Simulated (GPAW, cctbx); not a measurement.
## What do these deviations say about the bonding?

NiTe2, P-3m1 (no. 164), a = 3.9006 Å, b = 3.9006 Å, c = 5.2451 Å, α = 90.00°, β = 90.00°, γ = 120.00°.

| atom | mult. | x | y | z |
| --- | --- | --- | --- | --- |
| Te1 | 2 | 1/3 | 2/3 | 0.2462 |
| Ni1 | 1 | 0 | 0 | 0 |

The structure was built from the CdI2 structure type, with a starting volume within about 10 % of a database entry's, and then relaxed; it need not be the stable form.

Absolute values of the static structure factors of the conventional cell from DFT (PBE, GPAW) against free spherical atoms, in electrons:

```
   hkl  d (Å)  free atoms  crystal
   001  5.245       28.33    28.56
   100  3.378       20.98    20.71
   101  2.840       52.81    52.61
1 0 -1  2.840       96.67    96.88
   002  2.623       61.95    61.78
   102  2.071       56.49    56.52
1 0 -2  2.071       62.99    62.96
   110  1.950       96.80    96.72
   111  1.828       21.26    21.17
   003  1.748       13.77    13.72
```

**Question.** Which way does charge move, and which reflections show it best?

Project each element's phase sum on the total phase. |F| rises if density moves to atoms that scatter in phase and falls if it moves to atoms that scatter against it; the rule is for low angles, since changes of shape take over beyond. Where all elements are in phase the terms compete, and the compactness of the donor's and the acceptor's density matters too.

| hkl | Te in phase | Ni in phase | change (e) | (%) |
| --- | --- | --- | --- | --- |
| 001 | 0.0 | +1.0 | +0.23 | +0.8 |
| 100 | +1.0 | -1.0 | -0.27 | -1.3 |
| 101 | +1.8 | -1.0 | -0.20 | -0.4 |
| 1 0 -1 | +1.7 | +1.0 | +0.21 | +0.2 |
| 002 | +2.0 | -1.0 | -0.17 | -0.3 |
| 102 | +0.9 | +1.0 | +0.03 | 0.0 |
| 1 0 -2 | +1.1 | +1.0 | -0.03 | 0.0 |
| 110 | +2.0 | +1.0 | -0.08 | -0.1 |

Low-angle reflections that set elements apart and change by more than 0.05 e: 001, 100, 101 and 002. The signs fit a gain of density on Ni and a loss on Te. The best witness is 100, -1.3 %, where Ni enters with -1.0. The real-space density agrees: Voronoi charges Te +0.16, Ni -0.32 e. The shortest bond, Te–Ni, has Δρ = +0.07 e/Å³ at its midpoint.

Measured cost of the runs behind these results (NiTe2), on shared hosts:

| program | run | level | atoms | k-mesh | cutoff | hardware | wall time |
| --- | --- | --- | --- | --- | --- | --- | --- |
| GPAW | relaxation | PBE, spin-polarised | 3 | 6×6×3 | 570 eV | 4 MPI ranks of Arm Neoverse V1 | 2 min |
| GPAW | SCF and density | PBE, spin-polarised | 3 | 7×7×5 | 450 eV | 4 MPI ranks of Arm Neoverse V1 | 15 s |
| cctbx | structure factors | – | – | – | – | 1 thread of Arm Neoverse V1 | 0.32 s |

Each time is that of one step. Some steps read the files of earlier runs, which need not all be listed here.

[Outputs are excerpts: Python notices, other lines and further rows are left out; steps that failed or that the build refused (PBEsol, TPSS) are not shown.]

[Logs are printed without paths, hosts, clocks, repeated set-up lines and the standing remarks that a program may print on its own settings, such as how far it seeks lower states.]
